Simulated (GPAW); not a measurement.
# Work function of IrCl3 monolayer at several levels, part 2 of 2

Aim: the work function of both faces of IrCl3 monolayer, and its spread over functionals and bases. Where a layer proves gapped, the work function hangs on where the smearing puts the Fermi level, and the band edges take its place.

GPAW 26.7.0; GPAW, PAW setups; layer in a repeated cell with vacuum, relaxation of atoms and in-plane cell (the session's first sound run).

So far, upper work function (eV): step 3 (the slab's potential, PBE, GPAW) 5.17; step 5 (revPBE) 5.07; step 6 (GPAW, PAW setups) 5.59; step 7 (LDA) 5.42; step 8 (RPBE) 5.08.

### Step 9. Real-space grid: mode = "fd"

Level of this step: GPAW, PAW setups; slab in vacuum (GPAW).

A real-space grid is a second complete basis, so it checks the plane-wave result.

run.py

```python
import json
import numpy as np
from ase import Atoms
from gpaw import GPAW

slab = Atoms(
    ['Cl', 'Cl', 'Cl', 'Ir', 'Ir', 'Cl', 'Cl', 'Cl'],
    positions=[
        [3.95632, -0.00000, 7.00000],
        [-1.97816, 3.42628, 7.00000],
        [1.08452, 1.87845, 7.00000],
        [-0.00000, 3.53648, 8.29532],
        [3.06269, 1.76825, 8.29532],
        [2.16906, -0.00000, 9.59064],
        [-1.08452, 1.87845, 9.59064],
        [1.97816, 3.42628, 9.59064]],
    cell=[[6.12537, -0.0, 0.0], [-3.06268, 5.30473, 0.0], [0.0, 0.0, 16.5906]],
    pbc=[True, True, False])

slab.calc = GPAW(mode='fd', h=0.18, xc='PBE', kpts={'size': (6, 6, 1), 'gamma': True},
                 occupations={'name': 'fermi-dirac', 'width': 0.05}, nbands='160%',
                 convergence={'density': 1e-05}, maxiter=200,
                 poissonsolver={'dipolelayer': 'xy'},
                 symmetry={'tolerance': 1e-3}, txt='slab.txt')
result = {}
energy = slab.get_potential_energy()
fermi = slab.calc.get_fermi_level()
v = slab.calc.get_electrostatic_potential().mean((0, 1)) - fermi
n = slab.calc.get_pseudo_density().mean((0, 1))
L = slab.cell[2, 2]
z = np.arange(len(v)) * L / len(v)
low, high = slab.positions[:, 2].min(), slab.positions[:, 2].max()
below, above = np.interp([low - 4.8, high + 4.8], z, v)
slopes = [np.interp(x, z, np.gradient(v, z)) for x in (low - 4.8, high + 4.8)]
eps = np.array([[slab.calc.get_eigenvalues(k, s) for k in range(len(slab.calc.get_ibz_k_points()))]
                for s in range(slab.calc.get_number_of_spins())]) - fermi
top, bottom = eps[eps < 0].max(), eps[eps > 0].min()
dipole = slab.get_dipole_moment()[2]
print(f'energy {energy:.4f} eV, Fermi level {fermi:.4f} eV, dipole {dipole:.5f} e A')
print(f'potential 4.8 A off the faces, from the Fermi level: lower {below:.4f} eV, upper {above:.4f} eV')
print(f'slope of the potential there: lower {slopes[0]:.5f}, upper {slopes[1]:.5f} eV/A')
print(f'nearest levels on the mesh: {top:.4f} and {bottom:.4f} eV')
print('magnetic moment', round(slab.get_magnetic_moment(), 3))
result.update(energy=energy, fermi=fermi, dipole=dipole, below=below, above=above, slopes=slopes, edges=[top, bottom],
              z=z.tolist(), v=v.tolist(), n=n.tolist(), positions=slab.positions.tolist(),
              forces=slab.get_forces(apply_constraint=False).tolist(), moments=slab.get_magnetic_moments().tolist())
json.dump(result, open('result.json', 'w'))
```

Command:

```console
OMP_NUM_THREADS=1 OPENBLAS_NUM_THREADS=1 python run.py
```

Output:

```text
energy -33.4403 eV, Fermi level -5.1741 eV, dipole 0.00120 e A
potential 4.8 A off the faces, from the Fermi level: lower 5.1774 eV, upper 5.1708 eV
slope of the potential there: lower -0.00003, upper 0.00003 eV/A
nearest levels on the mesh: -0.9798 and 1.0061 eV
magnetic moment 0.0
```

Run time: 3.9 min. Hardware: 1 thread of AMD EPYC 9B14 (Zen 4), shared host; peak memory 1.1 GiB.

Numbers from this step:

| Item | Value |
| --- | --- |
| dipole along the normal | 0.001198 e·Å |
| levels nearest the Fermi level on the mesh | -0.9798, 1.006 eV from the Fermi level |
| upper work function | 5.171 eV |
| lower work function | 5.177 eV |
| upper ionisation energy | 6.151 eV |

The electrostatic potential energy of an electron (without an applied field's), less the Fermi level, planar mean by z:

```csv
z (Å),"electrostatic potential energy of an electron (without an applied field's), less the Fermi level, planar mean (eV)"
0.0,5.17
0.5,5.18
1.0,5.18
1.5,5.18
2.0,5.18
2.5,5.18
3.0,5.18
3.5,5.18
4.0,5.18
4.5,5.17
5.0,5.13
5.5,4.91
6.0,3.73
6.5,-2.31
7.0,-14.7
7.5,-5.90
8.0,-7.98
8.5,-9.01
9.0,-5.18
9.5,-14.2
10.0,-4.64
10.5,3.21
11.0,4.81
11.5,5.10
12.0,5.16
12.5,5.17
13.0,5.17
13.5,5.17
14.0,5.17
14.5,5.17
15.0,5.17
15.5,5.17
16.0,5.17
16.5,5.17
```

The highest filled level lies 0.980 eV under the Fermi level, so the ionisation energy from the upper face is 5.171 + 0.980 = 6.151 eV, against 6.151 eV in the base run.

### Step 10. Atomic orbitals: mode = "lcao"

Atom-centred orbitals end a few angstrom from the surface, which tests how much the density's tail matters.

Changes to run.py since step 9:

```diff
@@ -19,4 +19,4 @@
 
-slab.calc = GPAW(mode='fd', h=0.18, xc='PBE', kpts={'size': (6, 6, 1), 'gamma': True},
-                 occupations={'name': 'fermi-dirac', 'width': 0.05}, nbands='160%',
+slab.calc = GPAW(mode='lcao', basis='dzp', h=0.18, xc='PBE', kpts={'size': (6, 6, 1), 'gamma': True},
+                 occupations={'name': 'fermi-dirac', 'width': 0.05}, nbands='120%',
                  convergence={'density': 1e-05}, maxiter=200,
```

Output:

```text
energy -30.5753 eV, Fermi level -4.9272 eV, dipole 0.00120 e A
potential 4.8 A off the faces, from the Fermi level: lower 4.9305 eV, upper 4.9239 eV
slope of the potential there: lower -0.00000, upper 0.00000 eV/A
nearest levels on the mesh: -0.9836 and 1.0133 eV
magnetic moment 0.0
```

It took 33 s on 1 thread; peak memory 0.39 GiB.

This step gave:

```
levels nearest the Fermi level on the mesh : -0.9836, 1.013 eV from the Fermi level
upper work function                        : 4.924 eV
lower work function                        : 4.931 eV
upper ionisation energy                    : 5.907 eV
```

The highest filled level lies 0.984 eV under the Fermi level, so the ionisation energy from the upper face is 4.924 + 0.984 = 5.907 eV, against 6.151 eV in the base run.

### Step 11. Cost and result by level

Times are for 1 thread of AMD EPYC 9B14 (Zen 4), shared host. Results by setting:

```csv
no.,run,upper ionisation energy (eV),time,memory (GiB)
1,pw,6.151,62 s,0.34
2,optPBE vdW,6.403,80 s,0.7
3,revPBE,6.069,63 s,0.34
4,vdW DF2,6.595,78 s,0.7
5,LDA,6.337,56 s,0.33
6,RPBE,6.082,63 s,0.34
7,fd,6.151,3.9 min,1.1
8,lcao,5.907,33 s,0.39
```

### Step 12. Side by side

Results and costs are gathered.

This step: comparison of work functions, dipole and cost (GPAW 26.7.0).

Ladder, by row:

```csv
step,code,"work function, upper (eV)","work function, lower (eV)",dipole (e Å),wall time (s),peak memory (GiB),threads
pw,GPAW,5.172,5.179,0.001265,62.16,0.34,1
optPBE-vdW,GPAW,5.419,5.426,0.001264,79.76,0.7,1
revPBE,GPAW,5.07,5.077,0.001265,63.03,0.34,1
vdW-DF2,GPAW,5.59,5.596,0.001265,77.82,0.7,1
LDA,GPAW,5.418,5.424,0.001267,56.38,0.33,1
RPBE,GPAW,5.083,5.09,0.001265,62.94,0.34,1
fd,GPAW,5.171,5.177,0.001198,235.6,1.09,1
lcao,GPAW,4.924,4.931,0.001198,32.8,0.39,1
```

### Step 13. A changed run

One more run, with changed settings.

This step: GPAW, PAW setups; slab in vacuum (GPAW 26.7.0).

Changes to run.py since step 10:

```diff
@@ -3,3 +3,3 @@
 from ase import Atoms
-from gpaw import GPAW
+from gpaw import GPAW, PW
 
@@ -19,5 +19,5 @@
 
-slab.calc = GPAW(mode='lcao', basis='dzp', h=0.18, xc='PBE', kpts={'size': (6, 6, 1), 'gamma': True},
-                 occupations={'name': 'fermi-dirac', 'width': 0.05}, nbands='120%',
-                 convergence={'density': 1e-05}, maxiter=200,
+slab.calc = GPAW(mode=PW(400), xc='PBE', kpts={'size': (6, 6, 1), 'gamma': True},
+                 occupations={'name': 'fermi-dirac', 'width': 0.05}, nbands='160%',
+                 convergence={'density': 1e-05}, maxiter=50,
                  poissonsolver={'dipolelayer': 'xy'},
@@ -32,4 +32,4 @@
 low, high = slab.positions[:, 2].min(), slab.positions[:, 2].max()
-below, above = np.interp([low - 4.8, high + 4.8], z, v)
-slopes = [np.interp(x, z, np.gradient(v, z)) for x in (low - 4.8, high + 4.8)]
+below, above = np.interp([low - 1.0, high + 1.0], z, v)
+slopes = [np.interp(x, z, np.gradient(v, z)) for x in (low - 1.0, high + 1.0)]
 eps = np.array([[slab.calc.get_eigenvalues(k, s) for k in range(len(slab.calc.get_ibz_k_points()))]
@@ -39,3 +39,3 @@
 print(f'energy {energy:.4f} eV, Fermi level {fermi:.4f} eV, dipole {dipole:.5f} e A')
-print(f'potential 4.8 A off the faces, from the Fermi level: lower {below:.4f} eV, upper {above:.4f} eV')
+print(f'potential 1.0 A off the faces, from the Fermi level: lower {below:.4f} eV, upper {above:.4f} eV')
 print(f'slope of the potential there: lower {slopes[0]:.5f}, upper {slopes[1]:.5f} eV/A')
```

Output:

```text
energy -33.3938 eV, Fermi level -1.8789 eV, dipole 0.00127 e A
potential 1.0 A off the faces, from the Fermi level: lower 3.7418 eV, upper 3.7353 eV
slope of the potential there: lower -4.97510, upper 4.97451 eV/A
nearest levels on the mesh: -0.9785 and 1.0077 eV
magnetic moment 0.0
```

It took 61 s on 1 thread; peak memory 0.34 GiB.

The run finished. A setting was moved off its sound value on purpose, so it serves as a test and not as the result.

The fault put into the input: the potential probed 1 A off the face (probe = 1.0).

### Step 14. Outcome

```json
{
  "work function, upper and lower face (Fermi level placed in the gap by the smearing)": "5.172 and 5.179 eV",
  "ionisation energy from the upper face (highest filled level on the mesh)": "6.15 eV",
  "electron affinity from the upper face (lowest empty Kohn-Sham level on the mesh)": "4.16 eV",
  "dipole along the normal": "0.00127 e Å"
}
```

In words: With plane waves and PBE the ionisation energy from the upper face is 6.15 eV and the Kohn-Sham electron affinity 4.16 eV. The levels nearest the Fermi level on the mesh lie 1.99 eV apart, so the slab is gapped there: the smearing puts the Fermi level inside the gap, and from either face the ionisation energy is the work function plus 0.98 eV. Both are Kohn-Sham levels on the mesh, and semilocal gaps are too small, so the affinity tends to come out too large and the ionisation energy too small. Work functions of a gapped slab move with the place of the Fermi level in the gap; over the runs without a planted fault the highest filled level on the mesh lies 5.91 (lcao) to 6.59 eV (vdW-DF2) under the upper vacuum level. With elements this heavy, spin-orbit coupling can move band edges by tenths of an eV. The small printed dipole stands for a step of -7.0 meV from the lower to the upper face, and the probes find -6.6 meV; values this small are near the numerical noise of both. The layer's cell and atoms come from the relaxation; spin-orbit coupling and temperature are left out.

[Logs are printed without paths, hosts, clocks, repeated set-up lines and the standing remarks that a program may print on its own settings, such as how far it seeks lower states.]

[Hosts, paths, dates, database ids (printed as entryN), source tags and the programs' standing remarks are cut or masked in the printed files.]
